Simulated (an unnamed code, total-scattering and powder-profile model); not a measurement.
**SiPb2C: G(r) from the structure**

Space group P6_3/mmc (no. 194), a = 3.6638 Å, c = 14.1770 Å.

| site | atom | x | y | z |
| --- | --- | --- | --- | --- |
| 4f | Pb | 2/3 | 1/3 | 0.9011 |
| 2d | Si | 1/3 | 2/3 | 3/4 |
| 2a | C | 0 | 0 | 0 |

The structure is made up (other elements in a known structure type) and was relaxed with DFT (r2SCAN) in that symmetry; it need not be stable.

Simulated PDF in the usual small-box form: Gaussian pair peaks weighted by bi bj/⟨b⟩² (atomic numbers for X-rays), the baseline −4πρ₀r, resolution damping and a Fourier cut at Qmax. Settings: neutron weights, Uiso Pb 0.0078, Si 0.0135, C 0.0171 Å², Qmax 35 Å⁻¹, Qdamp 0.01 Å⁻¹, Qbroad 0.02 Å⁻¹, δ₂ 2 Å², r up to 15.0 Å.

Predict G(r) up to 15 Å.

| maximum (Å) | G (Å⁻²) | heaviest pairs near it |
| --- | --- | --- |
| 2.54 | 2.6 | Pb–C 2.538 Å, 3 per Pb on average |
| 3.00 | 0.4 | Pb–Si 3.010 Å, 3 per Pb on average |
| 3.63 | 4.7 | Pb–Pb 3.513 to 3.664 Å, 9 per Pb on average; C–C 3.664 Å, 6 per C on average |

Weights bi bj/⟨b⟩² an atom pair: Pb–Pb 1.61, Pb–Si 0.71, Pb–C 1.14, Si–Si 0.31, Si–C 0.50, C–C 0.81.

Maxima of clear prominence from the shortest distance on, r in Å (G in Å⁻²): 2.54 (2.6), 3.00 (0.4), 3.63 (4.7), 4.40 (-0.1), 5.70 (2.5), 6.24 (3.8), 7.36 (0.8), 8.02 (2.8), 8.98 (0.5), 9.62 (3.1), 10.56 (1.1), 10.94 (1.4), 11.73 (2.1), 12.69 (-0.8), 13.22 (3.5), 13.92 (3.1), 14.70 (2.2).

```text
 0.90  -0.55   1.05  -0.64   1.20  -0.73   1.35  -0.82
 1.50  -0.92   1.65  -1.01   1.80  -1.10   1.95  -1.19
 2.10  -1.26   2.25  -1.00   2.40   0.90   2.55   2.53
 2.70   0.39   2.85  -0.48   3.00   0.36   3.15  -0.67
 3.30  -1.27   3.45   1.27   3.60   4.55   3.75   2.48
 3.90  -1.06   4.05  -1.44   4.20  -0.79   4.35  -0.14
 4.50  -0.31   4.65  -0.85   4.80  -1.24   4.95  -1.25
 5.10  -1.26   5.25  -2.39   5.40  -2.15   5.55   0.56
 5.70   2.47   5.85   1.79   6.00   2.17   6.15   3.39
 6.30   3.44   6.45   0.00   6.60  -2.39   6.75  -3.10
 6.90  -3.19   7.05  -2.54   7.20  -1.01   7.35   0.76
 7.50  -0.18   7.65   0.32   7.80   1.48   7.95   2.57
 8.10   2.47   8.25   0.50   8.40  -0.78   8.55  -0.89
 8.70  -1.14   8.85  -0.32   9.00   0.46   9.15  -0.87
 9.30  -0.68   9.45   1.44   9.60   3.05   9.75   1.33
 9.90  -1.63  10.05  -2.26  10.20  -1.95  10.35  -0.71
10.50   0.88  10.65   0.76  10.80   0.60  10.95   1.36
11.10  -0.27  11.25  -1.38  11.40  -0.63  11.55   1.06
11.70   2.09  11.85   1.78  12.00   1.08  12.15  -0.49
12.30  -2.68  12.45  -3.11  12.60  -1.42  12.75  -1.02
12.90  -1.83  13.05   0.44  13.20   3.46  13.35   1.62
13.50  -1.72  13.65  -1.14  13.80   2.07  13.95   3.05
14.10   1.77  14.25  -1.40  14.40  -3.56  14.55  -0.74
14.70   2.17  14.85   0.58  15.00  -0.76
```
(pairs of r in Å and G in Å⁻²)

Run time: 63 s on 4 threads of Arm Neoverse N1, shared host (unnamed code, cell relaxation, r2SCAN, SiPb2C, 8 atoms, k-mesh 9×9×2, cutoff 500 eV).

[Logs are printed without paths, hosts, clocks, repeated set-up lines and the standing remarks that a program may print on its own settings, such as how far it seeks lower states.]

[A formula made up here can match a known compound.]
